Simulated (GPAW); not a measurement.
Entries from a set of simulations; values are calculated unless marked as measured.

### The basis that the transmission of a carbon nanotube (3, 3); an Al atom over a ring needs

The cell holds 145 atoms: 144 C and 1 Al. Its edges and angles: a = 12.068 Å, b = 12.068 Å, c = 29.514 Å, α = 90.0°, β = 90.0°, γ = 90.0°. Regions: left lead, 60 atoms (60 C); channel, 25 atoms (24 C and 1 Al); right lead, 60 atoms (60 C). Vacuum lies along a and b. The structure is stacked along c, and the current runs across the ab planes.

- method: GPAW LCAO, PAW setups; Landauer transmission from Green's functions with principal layers (ASE), zero bias (and 1 further level or step)
- program: GPAW 26.7.0
- settings of one run: szp(dzp) basis, PBE, grid spacing 0.2 Å, smearing width 0.1 eV, energies (-2, 2, 0.05) eV, broadening 0.0001 eV, 1×1×3 SCF mesh, 15 k-points along the leads, period 7.37854 Å, temperature 300 K, bias (0.1, 0.2, 0.5, 1, 1.5, 2) V, collinear spin, repeats 2, starting moments on C, summing to 2.5 μB
- cost: 4 runs, 2.2 h in all on 1 thread of Arm Neoverse V1, shared host (the runs of this entry)
- notes: The geometry was built from estimated bond lengths and not relaxed, so the numbers describe this model structure. The currents use the zero-bias T(E) throughout, which holds only while the bias is small against the distance to the nearest feature. One magnetic start was tried; another order may lie lower.
- conductance: 1.94 G₀
- transmission at the Fermi level, mean of the spins: 1.95
- thermopower: about 0 (under 1.5 μV/K)

In the szp basis the junction conducts 1.94 G₀ at 300 K, with T = 1.95 as the mean of the two spins at the Fermi level; the sz basis reaches that conductance within 10 %. Measured against the first run (szp), the nearest curve is that of szp-RPBE (r.m.s. 0.14) and the farthest that of sz (2.0).

[Hosts, paths, dates, database ids (printed as entryN), source tags and the programs' standing remarks are cut or masked in the printed files.]
